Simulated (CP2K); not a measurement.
# NEXAFS of ethylene sulfite from linear-response TDDFT, part 2 of 2

Where do the core excitations of ethylene sulfite lie (C K edge), and which settings decide that?

CP2K 2026.2; core excitations of ethylene sulfite by linear-response TDDFT with core-valence separation.

So far. Step 4 (GW2X correction, C K edge): Against PBEh(45%) in aug-cc-pVDZ, the leading line moves by +6.30 eV, to 291.06 eV. Step 5 (Another functional, C K edge): Against PBEh(45%) in aug-cc-pVDZ, the leading line moves by -14.83 eV, to 269.93 eV; the strength of C4's goes from 0.0448 to 0.0030, so the two may not be the same state.

**6. Another basis, C K edge**

Level of this step: core excitations by linear-response TDDFT with core-valence separation, all-electron GAPW, PBEh(45%) (CP2K).

Changed: basis from aug-cc-pVDZ to pc-1.

run.inp reads:

```
&GLOBAL
  PROJECT mol
  RUN_TYPE ENERGY
  PRINT_LEVEL LOW
  PREFERRED_DIAG_LIBRARY SCALAPACK
&END GLOBAL
&FORCE_EVAL
  &DFT
    BASIS_SET_FILE_NAME EMSL_BASIS_SETS
    POTENTIAL_FILE_NAME POTENTIAL
    AUTO_BASIS RI_XAS MEDIUM
    CHARGE 0
    &MGRID
      CUTOFF 300
      REL_CUTOFF 50
      NGRIDS 5
    &END MGRID
    &QS
      METHOD GAPW
    &END QS
    &POISSON
      PERIODIC NONE
      PSOLVER WAVELET
    &END POISSON
    &SCF
      SCF_GUESS ATOMIC
      EPS_SCF 1.0E-07
      MAX_SCF 60
    &END SCF
    &XC
      &XC_FUNCTIONAL
        &HYB_GGA_XC_PBEH
          _BETA 0.45
        &END HYB_GGA_XC_PBEH
      &END XC_FUNCTIONAL
      &HF
        FRACTION 0.45
        &MEMORY
          MAX_MEMORY 3600
        &END MEMORY
      &END HF
    &END XC
    &XAS_TDP
      &DONOR_STATES
        DEFINE_EXCITED BY_INDEX
        ATOM_LIST 4
        STATE_TYPES 1s
        N_SEARCH 10
        LOCALIZE
      &END DONOR_STATES
      TAMM_DANCOFF T
      N_EXCITED 30
      GRID C 150 200
      &KERNEL
        RI_REGION 3
        &XC_FUNCTIONAL
          &HYB_GGA_XC_PBEH
            _BETA 0.45
          &END HYB_GGA_XC_PBEH
        &END XC_FUNCTIONAL
        &EXACT_EXCHANGE
          FRACTION 0.45
        &END EXACT_EXCHANGE
      &END KERNEL
    &END XAS_TDP
    &LOCALIZE
    &END LOCALIZE
  &END DFT
  &SUBSYS
    &CELL
      ABC 13 13 13
      PERIODIC NONE
    &END CELL
    &TOPOLOGY
      &CENTER_COORDINATES
      &END CENTER_COORDINATES
    &END TOPOLOGY
    &COORD
      O     2.541262   -0.002134   -0.369723
      S     1.403648   -0.674344   -0.985846
      O     0.494504   -1.337434    0.253311
      C    -0.668349   -0.530255    0.593560
      C    -0.470360    0.801688   -0.118477
      O     0.226127    0.443840   -1.349163
      H    -1.565294   -1.058823    0.242420
      H    -0.697669   -0.423432    1.685114
      H     0.146645    1.501235    0.462469
      H    -1.410515    1.279660   -0.413664
    &END COORD
    &KIND O
      BASIS_SET pc-1
      POTENTIAL ALL
    &END KIND
    &KIND S
      BASIS_SET pc-1
      POTENTIAL ALL
    &END KIND
    &KIND C
      BASIS_SET pc-1
      POTENTIAL ALL
    &END KIND
    &KIND H
      BASIS_SET pc-1
      POTENTIAL ALL
    &END KIND
  &END SUBSYS
&END FORCE_EVAL
```

Command:

```sh
OMP_NUM_THREADS=2 cp2k.psmp -i run.inp -o run.out
```

Numbers of over 12 decimals in the logs are rounded to 6 here.

Log:

```text
 [... SCF ...]
 Total energy:                                              -701.902863
 [...]
  # Start of calculations for donor state of type 1s for atom   4 of kind C
    The following localized MO(s) have been associated with the donor state(s)
    based on the overlap with the components of a minimal STO basis:
                                             Spin   MO index     overlap(sum)
                                                1          6          0.99876
    The next best overlap for spin 1 is 0.00000 for MO with index    1
    Mulliken population analysis retricted to the associated MO(s) yields:
                                                  Spin  MO index     charge
                                                     1         6      0.999
    Calculations done:
    First singlet XAS excitation energy (eV):                284.582741
  !===========================================================================!
  !     End of TDDFPT driven X-rays absorption spectroscopy calculations      !
  !===========================================================================!
 ENERGY| Total FORCE_EVAL ( QS ) energy [hartree]           -701.902863
```

The job ended after 37 s (2 threads of Arm Neoverse V2, shared host; peak memory 1.3 GiB; 57 s of CPU time).

Against PBEh(45%) in aug-cc-pVDZ, the leading line moves by -0.18 eV, to 284.58 eV; the strength of C4's goes from 0.0448 to 0.0514. The next line of C4 over the strength cut lies 1.29 eV higher, against 0.96.

```csv
atom,energy (eV),states,"strength, one atom"
"C4 (bonded to C, O and 2 H)",284.58,1,0.0514
,285.87,1,0.0153
,286.35,1,0.0288
,286.55,1,0.0131
```

**7. Full TDDFT, C K edge**

Changed: the Tamm–Dancoff approximation dropped. The orbitals of the earlier run with this functional and basis are copied in, so most of the SCF is skipped.

run.inp reads:

```
&GLOBAL
  PROJECT mol
  RUN_TYPE ENERGY
  PRINT_LEVEL LOW
  PREFERRED_DIAG_LIBRARY SCALAPACK
&END GLOBAL
&FORCE_EVAL
  &DFT
    BASIS_SET_FILE_NAME EMSL_BASIS_SETS
    POTENTIAL_FILE_NAME POTENTIAL
    AUTO_BASIS RI_XAS MEDIUM
    CHARGE 0
    &MGRID
      CUTOFF 300
      REL_CUTOFF 50
      NGRIDS 5
    &END MGRID
    &QS
      METHOD GAPW
    &END QS
    &POISSON
      PERIODIC NONE
      PSOLVER WAVELET
    &END POISSON
    &SCF
      SCF_GUESS RESTART
      EPS_SCF 1.0E-07
      MAX_SCF 60
    &END SCF
    &XC
      &XC_FUNCTIONAL
        &HYB_GGA_XC_PBEH
          _BETA 0.45
        &END HYB_GGA_XC_PBEH
      &END XC_FUNCTIONAL
      &HF
        FRACTION 0.45
        &MEMORY
          MAX_MEMORY 3600
        &END MEMORY
      &END HF
    &END XC
    &XAS_TDP
      &DONOR_STATES
        DEFINE_EXCITED BY_INDEX
        ATOM_LIST 4
        STATE_TYPES 1s
        N_SEARCH 10
        LOCALIZE
      &END DONOR_STATES
      TAMM_DANCOFF F
      N_EXCITED 30
      GRID C 150 200
      &KERNEL
        RI_REGION 3
        &XC_FUNCTIONAL
          &HYB_GGA_XC_PBEH
            _BETA 0.45
          &END HYB_GGA_XC_PBEH
        &END XC_FUNCTIONAL
        &EXACT_EXCHANGE
          FRACTION 0.45
        &END EXACT_EXCHANGE
      &END KERNEL
    &END XAS_TDP
    &LOCALIZE
    &END LOCALIZE
  &END DFT
  &SUBSYS
    &CELL
      ABC 13 13 13
      PERIODIC NONE
    &END CELL
    &TOPOLOGY
      &CENTER_COORDINATES
      &END CENTER_COORDINATES
    &END TOPOLOGY
    &COORD
      O     2.541262   -0.002134   -0.369723
      S     1.403648   -0.674344   -0.985846
      O     0.494504   -1.337434    0.253311
      C    -0.668349   -0.530255    0.593560
      C    -0.470360    0.801688   -0.118477
      O     0.226127    0.443840   -1.349163
      H    -1.565294   -1.058823    0.242420
      H    -0.697669   -0.423432    1.685114
      H     0.146645    1.501235    0.462469
      H    -1.410515    1.279660   -0.413664
    &END COORD
    &KIND O
      BASIS_SET aug-cc-pVDZ
      POTENTIAL ALL
    &END KIND
    &KIND S
      BASIS_SET aug-cc-pVDZ
      POTENTIAL ALL
    &END KIND
    &KIND C
      BASIS_SET aug-cc-pVDZ
      POTENTIAL ALL
    &END KIND
    &KIND H
      BASIS_SET aug-cc-pVDZ
      POTENTIAL ALL
    &END KIND
  &END SUBSYS
&END FORCE_EVAL
```

Log:

```text
 [... SCF ...]
 Total energy:                                              -702.031540
 [...]
  # Start of calculations for donor state of type 1s for atom   4 of kind C
    The following localized MO(s) have been associated with the donor state(s)
    based on the overlap with the components of a minimal STO basis:
                                             Spin   MO index     overlap(sum)
                                                1          6          0.99338
    The next best overlap for spin 1 is 0.00000 for MO with index    1
    Mulliken population analysis retricted to the associated MO(s) yields:
                                                  Spin  MO index     charge
                                                     1         6      0.993
    Calculations done:
    First singlet XAS excitation energy (eV):                284.760003
  !===========================================================================!
  !     End of TDDFPT driven X-rays absorption spectroscopy calculations      !
  !===========================================================================!
 ENERGY| Total FORCE_EVAL ( QS ) energy [hartree]           -702.031540
```

Run time: 20 s. Hardware: 2 threads; peak memory 1.8 GiB.

Against PBEh(45%) in aug-cc-pVDZ, the leading lines stay where they were.

**8. Scalar relativity, C K edge**

Changed: relativity from none to ZORA.

run.inp reads:

```
&GLOBAL
  PROJECT mol
  RUN_TYPE ENERGY
  PRINT_LEVEL LOW
  PREFERRED_DIAG_LIBRARY SCALAPACK
&END GLOBAL
&FORCE_EVAL
  &DFT
    BASIS_SET_FILE_NAME EMSL_BASIS_SETS
    POTENTIAL_FILE_NAME POTENTIAL
    AUTO_BASIS RI_XAS MEDIUM
    CHARGE 0
    &MGRID
      CUTOFF 300
      REL_CUTOFF 50
      NGRIDS 5
    &END MGRID
    &QS
      METHOD GAPW
    &END QS
    &POISSON
      PERIODIC NONE
      PSOLVER WAVELET
    &END POISSON
    &SCF
      SCF_GUESS ATOMIC
      EPS_SCF 1.0E-07
      MAX_SCF 60
    &END SCF
    &RELATIVISTIC
      METHOD ZORA
      ZORA_TYPE MP
      TRANSFORMATION ATOM
    &END RELATIVISTIC
    &XC
      &XC_FUNCTIONAL
        &HYB_GGA_XC_PBEH
          _BETA 0.45
        &END HYB_GGA_XC_PBEH
      &END XC_FUNCTIONAL
      &HF
        FRACTION 0.45
        &MEMORY
          MAX_MEMORY 3600
        &END MEMORY
      &END HF
    &END XC
    &XAS_TDP
      &DONOR_STATES
        DEFINE_EXCITED BY_INDEX
        ATOM_LIST 4
        STATE_TYPES 1s
        N_SEARCH 10
        LOCALIZE
      &END DONOR_STATES
      TAMM_DANCOFF T
      N_EXCITED 30
      GRID C 150 200
      &KERNEL
        RI_REGION 3
        &XC_FUNCTIONAL
          &HYB_GGA_XC_PBEH
            _BETA 0.45
          &END HYB_GGA_XC_PBEH
        &END XC_FUNCTIONAL
        &EXACT_EXCHANGE
          FRACTION 0.45
        &END EXACT_EXCHANGE
      &END KERNEL
    &END XAS_TDP
    &LOCALIZE
    &END LOCALIZE
  &END DFT
  &SUBSYS
    &CELL
      ABC 13 13 13
      PERIODIC NONE
    &END CELL
    &TOPOLOGY
      &CENTER_COORDINATES
      &END CENTER_COORDINATES
    &END TOPOLOGY
    &COORD
      O     2.541262   -0.002134   -0.369723
      S     1.403648   -0.674344   -0.985846
      O     0.494504   -1.337434    0.253311
      C    -0.668349   -0.530255    0.593560
      C    -0.470360    0.801688   -0.118477
      O     0.226127    0.443840   -1.349163
      H    -1.565294   -1.058823    0.242420
      H    -0.697669   -0.423432    1.685114
      H     0.146645    1.501235    0.462469
      H    -1.410515    1.279660   -0.413664
    &END COORD
    &KIND O
      BASIS_SET aug-cc-pVDZ
      POTENTIAL ALL
    &END KIND
    &KIND S
      BASIS_SET aug-cc-pVDZ
      POTENTIAL ALL
    &END KIND
    &KIND C
      BASIS_SET aug-cc-pVDZ
      POTENTIAL ALL
    &END KIND
    &KIND H
      BASIS_SET aug-cc-pVDZ
      POTENTIAL ALL
    &END KIND
  &END SUBSYS
&END FORCE_EVAL
```

Log:

```text
 [... SCF ...]
 Total energy:                                              -703.816005
 [...]
  # Start of calculations for donor state of type 1s for atom   4 of kind C
    The following localized MO(s) have been associated with the donor state(s)
    based on the overlap with the components of a minimal STO basis:
                                             Spin   MO index     overlap(sum)
                                                1          6          0.98940
    The next best overlap for spin 1 is 0.00000 for MO with index    1
    Mulliken population analysis retricted to the associated MO(s) yields:
                                                  Spin  MO index     charge
                                                     1         6      0.989
    Calculations done:
    First singlet XAS excitation energy (eV):                285.057080
  !===========================================================================!
  !     End of TDDFPT driven X-rays absorption spectroscopy calculations      !
  !===========================================================================!
 ENERGY| Total FORCE_EVAL ( QS ) energy [hartree]           -703.816005
```

The job ended after 64 s (2 threads; peak memory 1.9 GiB).

Against PBEh(45%) in aug-cc-pVDZ, the leading line moves by +0.30 eV, to 285.06 eV.

**9. The C K edge level by level**

```
           level  exact exchange (%)  C4 (eV)
             PBE                   0   269.93
       PBEh(45%)                  45   284.76
PBEh(45%) + GW2X                  45   291.06
```

Leading lines.

**10. Results**

```json
{"C 1s ionisation energy, PBEh(45%) + GW2X": "C4 294.53 eV", "C K edge, leading lines, PBEh(45%) + GW2X": "C4 291.06 eV"}
```

ZORA raises the C K line by 0.30 eV in this basis. At the C K edge the leading line of C4 moves from 269.9 eV (PBE) to 284.8 eV (PBEh(45%)); with GW2X it lies at 291.1 eV (PBEh(45%)). Lines are vertical, at one geometry, with no vibrational structure. GW2X ionisation energies and lines can be off by 1 to 2 eV either way, and a good line position may hide errors that cancel. Atoms with the same bonds but other surroundings in this conformer are left out. These values hold no scalar relativity, about 0.1 eV for C 1s. Rydberg lines, and the discretised continuum above threshold, depend on the basis and the box.

[Banner, clock and machine lines of the logs are left out without a mark of their own.]

[Logs are printed without paths, hosts, clocks, repeated set-up lines and the standing remarks that a program may print on its own settings, such as how far it seeks lower states.]

[Hosts, paths, dates, database ids (printed as entryN), source tags and the programs' standing remarks are cut or masked in the printed files.]
